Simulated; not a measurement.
## B on Fe(100): change of the work function

How does B on the hollow site change the work function of Fe(100) as the layer fills?

Program: an electronic-structure code. Level of theory: plane-wave DFT, PBEsol, built-in PAW, in the first sound run; inputs show where later runs differ. Results are calculated unless marked as measured.

Report form: the programs' logs are mostly left out.

### 1. The structure

The cell holds 5 atoms: 5 Fe. Cell: a = 2.870 Å, b = 2.870 Å, c = 23.740 Å, α = 90.0°, β = 90.0°, γ = 90.0°. Vacuum lies along c.

As a file:

```cif
data_structure
_symmetry_space_group_name_H-M 'P 1'
_symmetry_Int_Tables_number 1
_cell_length_a 2.8700
_cell_length_b 2.8700
_cell_length_c 23.7400
_cell_angle_alpha 90.000
_cell_angle_beta 90.000
_cell_angle_gamma 90.000
_cell_volume 195.54
loop_
_atom_site_label
_atom_site_type_symbol
_atom_site_fract_x
_atom_site_fract_y
_atom_site_fract_z
_atom_site_occupancy
Fe1 Fe 0.00000 0.00000 0.37911 1
Fe2 Fe 0.50000 0.50000 0.43955 1
Fe3 Fe 0.00000 0.00000 0.50000 1
Fe4 Fe 0.50000 0.50000 0.56045 1
Fe5 Fe 0.00000 0.00000 0.62089 1
```

### 2. The clean slab

The bare slab comes first, as the zero from which every change is counted. The two lowest layers are held at bulk places and the upper ones relax. The dipole correction removes the false field that a one-sided slab makes across the periodic vacuum, so each face gets a flat vacuum level of its own.

Input file input.yaml:

```yaml
crystal:
  lattice:
    - [2.87, 0.0, 0.0]
    - [0.0, 2.87, 0.0]
    - [0.0, 0.0, 23.74]
  atoms:
    - { symbol: Fe, position: [0.0, 0.0, 0.3791069924], spin: 2.5 }
    - { symbol: Fe, position: [0.5, 0.5, 0.4395534962], spin: 2.5 }
    - { symbol: Fe, position: [0.0, 0.0, 0.5], spin: 2.5 }
    - { symbol: Fe, position: [0.5, 0.5, 0.5604465038], spin: 2.5 }
    - { symbol: Fe, position: [0.0, 0.0, 0.6208930076], spin: 2.5 }
magnetization:
  spin_polarized: true
kpoints:
  mp_grid: { grid: [10, 10, 1] }
hamiltonian:
  xc: pbesol
scf:
  occupations: { method: fermi_dirac, width: 0.1 }
  convergence: { dr2_threshold: 1.0e-08 }
efield:
  axis: 3
  dipole_correction: true
  ramp_position: 0.97
  ramp_width: 0.06
relax:
  f_tol: 0.02
  max_steps: 60
  constraints: [{ sites: [0, 1] }]
output:
  write_potential: true
  write_density: true
  volumetric_format: npy
```

Command:

```console
$ dft run input.yaml --threads 4 --pin off --max-ram 12288MiB --backend cpu --events-out ev --progress --plain --runs-dir out
```

Elapsed: 58 s, on 4 threads of Arm Neoverse V2, shared host; peak memory 0.73 GiB; 3.7 min of CPU time.

The steps of the relaxation:

```
step  energy less that of the first step (eV)  largest force component (eV/Å)
   1                                   0.0000                          0.8578
   2                                  -0.0810                          0.4581
   3                                  -0.1044                          0.0687
   4                                  -0.1050                          0.0041
```

Forces are held to the 8 operations that the run works with; a distortion that breaks them can't arise in this run.

The atoms that moved most (Å):

```
atom     dx     dy      dz  length
 Fe5  0.000  0.000  -0.273   0.273
 Fe4  0.000  0.000  -0.125   0.125
 Fe3  0.000  0.000  -0.084   0.084
```

Final coordinates:

```xyz
5
Lattice="2.8700 0.0000 0.0000 0.0000 2.8700 0.0000 0.0000 0.0000 23.7400" Properties=species:S:1:pos:R:3
Fe    0.0000    0.0000    9.0000
Fe    1.4350    1.4350   10.4350
Fe    0.0000    0.0000   11.7863
Fe    1.4350    1.4350   13.1801
Fe    0.0000    0.0000   14.4672
```

Numbers from this step:

| Item | Value |
| --- | --- |
| energy at zero smearing | -22241.0492 eV |
| total moment | 12.94 μB |
| site moments | 2.967, 2.296, 2.378, 2.184, 2.864 μB |
| work function, upper face | 3.988 eV |
| work function, lower face | 3.919 eV |
| dipole along the normal | -0.003148 e·Å |
| step between the vacuum levels | 0.06918 eV |

Running mean over 1.435 Å of the planar mean; the ramp of the sawtooth is left out. The electron's electrostatic potential energy less the Fermi level by z:

```
z (Å)  electron's electrostatic potential energy less the Fermi level (eV)
  3.0                                                                 3.92
  3.5                                                                 3.92
  4.0                                                                 3.92
  4.5                                                                 3.92
  5.0                                                                 3.92
  5.5                                                                 3.91
  6.0                                                                 3.88
  6.5                                                                 3.80
  7.0                                                                 3.51
  7.5                                                                 2.51
  8.0                                                               -0.783
  8.5                                                                -5.78
  9.0                                                                -8.96
  9.5                                                                -9.53
 10.0                                                                -9.58
 10.5                                                                -9.88
 11.0                                                                -10.3
 11.5                                                                -10.2
 12.0                                                                -9.90
 12.5                                                                -9.96
 13.0                                                                -10.1
 13.5                                                                -10.8
 14.0                                                                -10.9
 14.5                                                                -9.36
 15.0                                                                -5.45
 15.5                                                               -0.392
 16.0                                                                 2.74
 16.5                                                                 3.62
 17.0                                                                 3.88
 17.5                                                                 3.96
 18.0                                                                 3.98
 18.5                                                                 3.99
 19.0                                                                 3.99
 19.5                                                                 3.99
 20.0                                                                 3.99
 20.5                                                                 3.99
```

Site moment by atom:

```
atom  site moment (μB)
 Fe1              2.97
 Fe2              2.30
 Fe3              2.38
 Fe4              2.18
 Fe5              2.86
```

The relaxation took 4 steps and lowered the energy by 0.11 eV; the largest force on the free atoms ends at 0.0041 eV/Å.

The work function of the upper face is 3.99 eV.

### 3. Adsorbate added, k-mesh 5×5×1, coverage 0.25 ML

System of this step: Fe20B (B/Fe(100)). The cell holds 21 atoms: 20 Fe and 1 B. Cell: a = 5.740 Å, b = 5.740 Å, c = 24.207 Å, α = 90.0°, β = 90.0°, γ = 90.0°. Vacuum lies along c.

The clean slab as it ended is repeated in the plane and the adsorbate is set on one face; the cell's size fixes the coverage, and the k-mesh shrinks with it to keep the sampling density about even. Adsorbate and upper layers relax, since the dipole depends on the height.

Input file input.yaml:

```yaml
crystal:
  lattice:
    - [5.74, 0.0, 0.0]
    - [0.0, 5.74, 0.0]
    - [0.0, 0.0, 24.2068879758]
  atoms:
    - { symbol: Fe, position: [0.0, 0.0, 0.3717950035], spin: 2.97 }
    - { symbol: Fe, position: [0.25, 0.25, 0.4310756513], spin: 2.3 }
    - { symbol: Fe, position: [0.0, 0.0, 0.4869003495], spin: 2.38 }
    - { symbol: Fe, position: [0.25, 0.25, 0.5444765354], spin: 2.18 }
    - { symbol: Fe, position: [0.0, 0.0, 0.5976477483], spin: 2.86 }
    - { symbol: Fe, position: [0.0, 0.5, 0.3717950035], spin: 2.97 }
    - { symbol: Fe, position: [0.25, 0.75, 0.4310756513], spin: 2.3 }
    - { symbol: Fe, position: [0.0, 0.5, 0.4869003495], spin: 2.38 }
    - { symbol: Fe, position: [0.25, 0.75, 0.5444765354], spin: 2.18 }
    - { symbol: Fe, position: [0.0, 0.5, 0.5976477483], spin: 2.86 }
    - { symbol: Fe, position: [0.5, 0.0, 0.3717950035], spin: 2.97 }
    - { symbol: Fe, position: [0.75, 0.25, 0.4310756513], spin: 2.3 }
    - { symbol: Fe, position: [0.5, 0.0, 0.4869003495], spin: 2.38 }
    - { symbol: Fe, position: [0.75, 0.25, 0.5444765354], spin: 2.18 }
    - { symbol: Fe, position: [0.5, 0.0, 0.5976477483], spin: 2.86 }
    - { symbol: Fe, position: [0.5, 0.5, 0.3717950035], spin: 2.97 }
    - { symbol: Fe, position: [0.75, 0.75, 0.4310756513], spin: 2.3 }
    - { symbol: Fe, position: [0.5, 0.5, 0.4869003495], spin: 2.38 }
    - { symbol: Fe, position: [0.75, 0.75, 0.5444765354], spin: 2.18 }
    - { symbol: Fe, position: [0.5, 0.5, 0.5976477483], spin: 2.86 }
    - { symbol: B, position: [0.25, 0.25, 0.6282049965] }
magnetization:
  spin_polarized: true
kpoints:
  mp_grid: { grid: [5, 5, 1] }
hamiltonian:
  xc: pbesol
scf:
  occupations: { method: fermi_dirac, width: 0.1 }
  convergence: { dr2_threshold: 1.0e-08 }
efield:
  axis: 3
  dipole_correction: true
  ramp_position: 0.97
  ramp_width: 0.06
relax:
  f_tol: 0.02
  max_steps: 60
  constraints: [{ sites: [0, 1, 5, 6, 10, 11, 15, 16] }]
output:
  bader: true
  dos: { projected: true, e_range: [-8, 4] }
  write_potential: true
  write_density: true
  volumetric_format: npy
  elf: true
```

Wall time 9 min (4 threads); peak memory 4.6 GiB.

The steps of the relaxation:

```
step  energy less that of the first step (eV)  largest force component (eV/Å)
   1                                   0.0000                          1.2340
   2                                  -0.1810                          0.7322
   3                                  -0.2938                          0.0749
   4                                  -0.2946                          0.0184
```

Forces are held to the 8 operations that the run works with; a distortion that breaks them can't arise in this run.

The atoms that moved most (Å):

```
atom      dx      dy      dz  length
 B21   0.000   0.000  -0.146   0.146
 Fe4   0.000   0.000  -0.127   0.127
Fe20  -0.047  -0.047   0.052   0.084
Fe10   0.047  -0.047   0.052   0.084
Fe15  -0.047   0.047   0.052   0.084
 Fe5   0.047   0.047   0.052   0.084
Fe19   0.000   0.000   0.034   0.034
Fe18   0.015   0.015   0.005   0.021
```

Final coordinates:

```
Fe B
1.0
     5.74000    0.00000    0.00000
     0.00000    5.74000    0.00000
     0.00000    0.00000   24.20689
Fe B
20 1
Direct
  0.00000 0.00000 0.37180
  0.25000 0.25000 0.43108
  0.99745 0.99745 0.48711
  0.25000 0.25000 0.53922
  0.00816 0.00816 0.59978
  0.00000 0.50000 0.37180
  0.25000 0.75000 0.43108
  0.99745 0.50255 0.48711
  0.25000 0.75000 0.54497
  0.00816 0.49184 0.59978
  0.50000 0.00000 0.37180
  0.75000 0.25000 0.43108
  0.50255 0.99745 0.48711
  0.75000 0.25000 0.54497
  0.49184 0.00816 0.59978
  0.50000 0.50000 0.37180
  0.75000 0.75000 0.43108
  0.50255 0.50255 0.48711
  0.75000 0.75000 0.54588
  0.49184 0.49184 0.59978
  0.25000 0.25000 0.62219
```

This step gave:

| Quantity | Value |
| --- | --- |
| energy at zero smearing | -89117.5276 eV |
| total moment | 49.45 μB |
| work function, upper face | 4.643 eV |
| work function, lower face | 3.924 eV |
| dipole along the normal | -0.1310 e·Å |
| step between the vacuum levels | 0.7193 eV |

Running mean over 1.435 Å of the planar mean; the ramp of the sawtooth is left out. Electron's electrostatic potential energy less the Fermi level against z:

z (Å), electron's electrostatic potential energy less the Fermi level (eV) and a bar from the least value:
```
      3.0        3.9 #############################
      3.5        3.9 #############################
      4.0        3.9 #############################
      4.5        3.9 #############################
      5.0        3.9 #############################
      5.5        3.9 #############################
      6.0        3.9 #############################
      6.5        3.8 ############################
      7.0        3.5 ############################
      7.5        2.5 ##########################
      8.0       -0.8 ###################
      8.5       -5.8 #########
      9.0       -9.0 ###
      9.5       -9.5 ##
     10.0       -9.6 ##
     10.5       -9.9 #
     11.0      -10.3 
     11.5      -10.2 #
     12.0      -10.1 #
     12.5      -10.1 #
     13.0      -10.0 #
     13.5      -10.2 #
     14.0      -10.5 
     14.5      -10.2 #
     15.0       -7.1 #######
     15.5       -1.7 #################
     16.0        2.6 ##########################
     16.5        4.1 #############################
     17.0        4.5 ##############################
     17.5        4.6 ##############################
     18.0        4.6 ##############################
     18.5        4.6 ##############################
     19.0        4.6 ##############################
     19.5        4.6 ##############################
     20.0        4.6 ##############################
     20.5        4.6 ##############################
     21.0        4.6 ##############################
```

The density of states has structure finer than the step of the table below, so its rows give means over 0.5 eV, whole bins alone (the curve runs from -8 to 1.98 eV). Peaks (eV: height): total -3.25: 62.5, -1.68: 77.5, -1.26: 78.7, -1.17: 75.2, -1.02: 92.1, 0.15: 71.5, 0.69: 69.4; up -3.25: 44.6, -2.83: 36.1, -1.68: 62.6, -1.26: 51.2, -1.17: 53.7, -1.08: 52.6, -1.02: 62.6; down 0.15: 68.0, 0.69: 55.7, 1.02: 53.3, 1.29: 41.7, 1.41: 41.9, 1.71: 58.9, 1.86: 45.7.

Density of states against energy, zero at the Fermi level; means over each step; values in states/eV a cell:

```
energy (eV)  total     up     down
       -7.5  0.537  0.528  0.00855
       -7.0   2.30   1.19     1.11
       -6.5   1.70  0.926    0.771
       -6.0   2.53   1.43     1.10
       -5.5   4.07   2.89     1.18
       -5.0   7.76   5.87     1.89
       -4.5   16.2   13.7     2.50
       -4.0   18.4   14.7     3.76
       -3.5   30.1   22.9     7.17
       -3.0   33.0   25.2     7.84
       -2.5   34.2   23.7     10.4
       -2.0   33.5   19.2     14.3
       -1.5   47.0   24.7     22.3
       -1.0   57.1   36.1     21.0
       -0.5   27.6   14.4     13.2
        0.0   24.9   8.68     16.2
        0.5   22.2   4.63     17.6
        1.0   25.3   2.45     22.9
        1.5   36.0   4.36     31.7
```

Projected DOS per atom over height of the atomic layer and energy from the Fermi level. Layers: Fe4 Fe4 Fe4 Fe4 Fe4 B from below.

Values in states/eV, 22 rows by 6 columns, each cell a mean:
```
1.18 1.82 1.96 1.83 1.39 0.40
1.71 1.57 1.37 1.57 1.53 0.46
1.35 0.77 0.79 0.77 1.12 0.44
1.78 0.54 0.67 0.47 1.26 0.57
1.50 0.92 0.96 1.01 1.20 0.36
0.92 1.52 1.36 1.65 1.10 0.39
1.56 2.97 3.06 2.94 2.09 0.52
1.91 2.82 2.07 2.60 2.17 0.55
2.06 1.48 1.54 1.38 2.17 0.80
2.16 1.17 1.20 1.12 1.90 0.37
2.56 1.30 1.46 1.24 1.66 0.41
1.66 1.29 1.78 1.56 1.74 0.59
1.33 1.26 0.90 1.17 1.11 0.69
1.02 0.93 0.93 0.71 0.59 0.46
0.41 0.75 1.02 0.88 0.64 0.64
0.22 0.37 0.41 0.43 0.29 0.32
0.14 0.23 0.21 0.26 0.14 0.19
0.09 0.16 0.16 0.17 0.07 0.11
0.04 0.10 0.12 0.07 0.03 0.06
0.06 0.16 0.17 0.08 0.04 0.19
0.04 0.10 0.08 0.03 0.03 0.18
0.00 0.00 0.00 0.03 0.05 0.28
```
Columns: height of the atomic layer (Å) from 9 to 15.1 (not evenly spaced); rows upwards: energy from the Fermi level (eV) from -7.96 to 1.95.

Projected DOS per atom, spin up over height of the atomic layer and energy from the Fermi level. Layers: Fe4 Fe4 Fe4 Fe4 Fe4 B from below.

Ten even steps from '_' (0.00 states/eV) to '@' (2.17 states/eV), each cell a mean:
```
__________..
__________..
__________..
__..__..__..
__::----..__
..==--==::__
--@@@@@@++__
==##==**++__
##----::**__
%%::--::##..
@@------**__
**==**++##..
++==::----__
==----::::__
..::==--::::
__........__
____________
____________
____________
____________
____________
____________
```
Columns: height of the atomic layer (Å) from 9 to 15.1 (not evenly spaced); rows upwards: energy from the Fermi level (eV) from -7.96 to 1.95.

Projected DOS per atom, spin down over height of the atomic layer and energy from the Fermi level. Layers: Fe4 Fe4 Fe4 Fe4 Fe4 B from below.

Ten even steps from '0' (0.00 states/eV) to '9' (1.85 states/eV), each cell a mean:
```
599960
876770
633350
912160
721150
333331
454451
465651
234443
232210
223211
012211
011113
000001
000000
000000
000000
000000
000000
000000
000000
000001
```
Columns: height of the atomic layer (Å) from 9 to 15.1 (not evenly spaced); rows upwards: energy from the Fermi level (eV) from -7.96 to 1.95.

Site moment by atom:

```
atom  site moment (μB)
 Fe1              2.96
 Fe2              2.32
 Fe3              2.30
 Fe4              1.84
 Fe5              2.46
 Fe6              2.96
 Fe7              2.28
 Fe8              2.30
 Fe9              2.23
Fe10              2.46
Fe11              2.96
Fe12              2.28
Fe13              2.30
Fe14              2.23
Fe15              2.46
Fe16              2.96
Fe17              2.25
Fe18              2.30
Fe19              2.26
Fe20              2.46
 B21             -0.22
```

Spin density in the ca plane at fractional y = 0.250, with atoms of Fe and B within 0.2 Å of it.

Ten even steps from '0' (-0.1 e/Å³) to '9' (4.8 e/Å³), each cell a mean:
```
00000000000000000000000000000000000000000000
00000000000000000000000000000000000000000000
00000000024200001341000000000000000000000000
00000000149410001783000000000000000000000000
00000000024200000341000000000000000000000000
00000000001000000000000000000000000000000000
00000000000000000000000000000000000000000000
00000000000000000000000000000000000000000000
00000000000000000000000000000000000000000000
00000000012100000210000000000000000000000000
00000000038300002641000000000000000000000000
00000000048300002641000000000000000000000000
00000000012100000110000000000000000000000000
00000000000000000000000000000000000000000000
00000000000000000000000000000000000000000000
```
Columns run along c (16.0 Å, from fractional 0.28 to 0.94 of the cell), rows up along a (5.7 Å). Atoms in or near the plane, at fractional coordinates: Fe at (0.43, 0.25), Fe at (0.54, 0.25), Fe at (0.43, 0.75), Fe at (0.54, 0.75), B at (0.62, 0.25).

Valence density in the ca plane at fractional y = 0.250, with atoms of Fe and B within 0.2 Å of it. It is the smooth field of the valence electrons, not physical close to the nuclei.

Values in e/Å³, 8 rows by 16 columns, each cell a mean:
```
 0  0  0  1  0  0  1  0  0  0  0  0  0  0  0  0
 0  0  0 11  4  1 13  1  0  0  0  0  0  0  0  0
 0  0  0  7  3  0  8  1  0  0  0  0  0  0  0  0
 0  0  0  0  0  0  0  0  0  0  0  0  0  0  0  0
 0  0  0  1  0  0  1  0  0  0  0  0  0  0  0  0
 0  0  0 11  4  1 14  1  1  0  0  0  0  0  0  0
 0  0  0  7  3  1  8  1  1  0  0  0  0  0  0  0
 0  0  0  0  0  0  0  0  0  0  0  0  0  0  0  0
```
Columns run along c (16.0 Å, from fractional 0.28 to 0.94 of the cell), rows up along a (5.7 Å). Atoms in or near the plane, at fractional coordinates: Fe at (0.43, 0.25), Fe at (0.54, 0.25), Fe at (0.43, 0.75), Fe at (0.54, 0.75), B at (0.62, 0.25).

ELF in the ca plane at fractional y = 0.250, with atoms of Fe and B within 0.2 Å of it. It is the smooth field of the valence electrons, not physical close to the nuclei.

Values, 8 rows by 16 columns, each cell a mean:
```
0.12 0.28 0.36 0.23 0.27 0.32 0.22 0.30 0.32 0.19 0.04 0.00 0.00 0.00 0.00 0.00
0.14 0.36 0.30 0.54 0.34 0.25 0.62 0.27 0.33 0.12 0.02 0.00 0.00 0.00 0.00 0.00
0.13 0.35 0.32 0.43 0.30 0.27 0.48 0.27 0.33 0.13 0.02 0.00 0.00 0.00 0.00 0.00
0.12 0.26 0.36 0.26 0.30 0.34 0.24 0.32 0.34 0.26 0.06 0.00 0.00 0.00 0.00 0.00
0.12 0.28 0.36 0.23 0.27 0.32 0.22 0.37 0.63 0.58 0.16 0.01 0.00 0.00 0.00 0.00
0.14 0.37 0.30 0.54 0.35 0.27 0.63 0.40 0.30 0.65 0.25 0.02 0.00 0.00 0.00 0.00
0.14 0.35 0.32 0.42 0.30 0.27 0.48 0.40 0.47 0.66 0.23 0.02 0.00 0.00 0.00 0.00
0.12 0.26 0.36 0.27 0.30 0.34 0.24 0.36 0.55 0.50 0.13 0.01 0.00 0.00 0.00 0.00
```
Columns run along c (16.0 Å, from fractional 0.28 to 0.94 of the cell), rows up along a (5.7 Å). Atoms in or near the plane, at fractional coordinates: Fe at (0.43, 0.25), Fe at (0.54, 0.25), Fe at (0.43, 0.75), Fe at (0.54, 0.75), B at (0.62, 0.25).

The relaxation took 4 steps and lowered the energy by 0.29 eV; the largest force on the free atoms ends at 0.018 eV/Å.

By hand: a sheet of dipoles makes a step −p/(ε₀A) in the electron's potential. With e/ε₀ = 180.95 V·Å, p = -0.1310 e·Å and A = 32.95 Å², that is −180.95 × (-0.1310) / 32.95 = +0.719 eV, and the two vacuum levels of the run differ by +0.719 eV.

The covered face has 4.64 eV, +0.65 eV against the clean one; the bare back face has moved by +0.00 eV, a measure of how thin the slab is.

(Part 1 of 3 ends here.)

[Logs are printed without paths, hosts, clocks, repeated set-up lines and the standing remarks that a program may print on its own settings, such as how far it seeks lower states.]

[Hosts, paths, dates, database ids (printed as entryN), source tags and the programs' standing remarks are cut or masked in the printed files.]

[Maps of the electrostatic potential energy from the program leave out the sawtooth potential of an applied field or a dipole correction, so their vacuum need not be flat; planar profiles and work functions include it.]
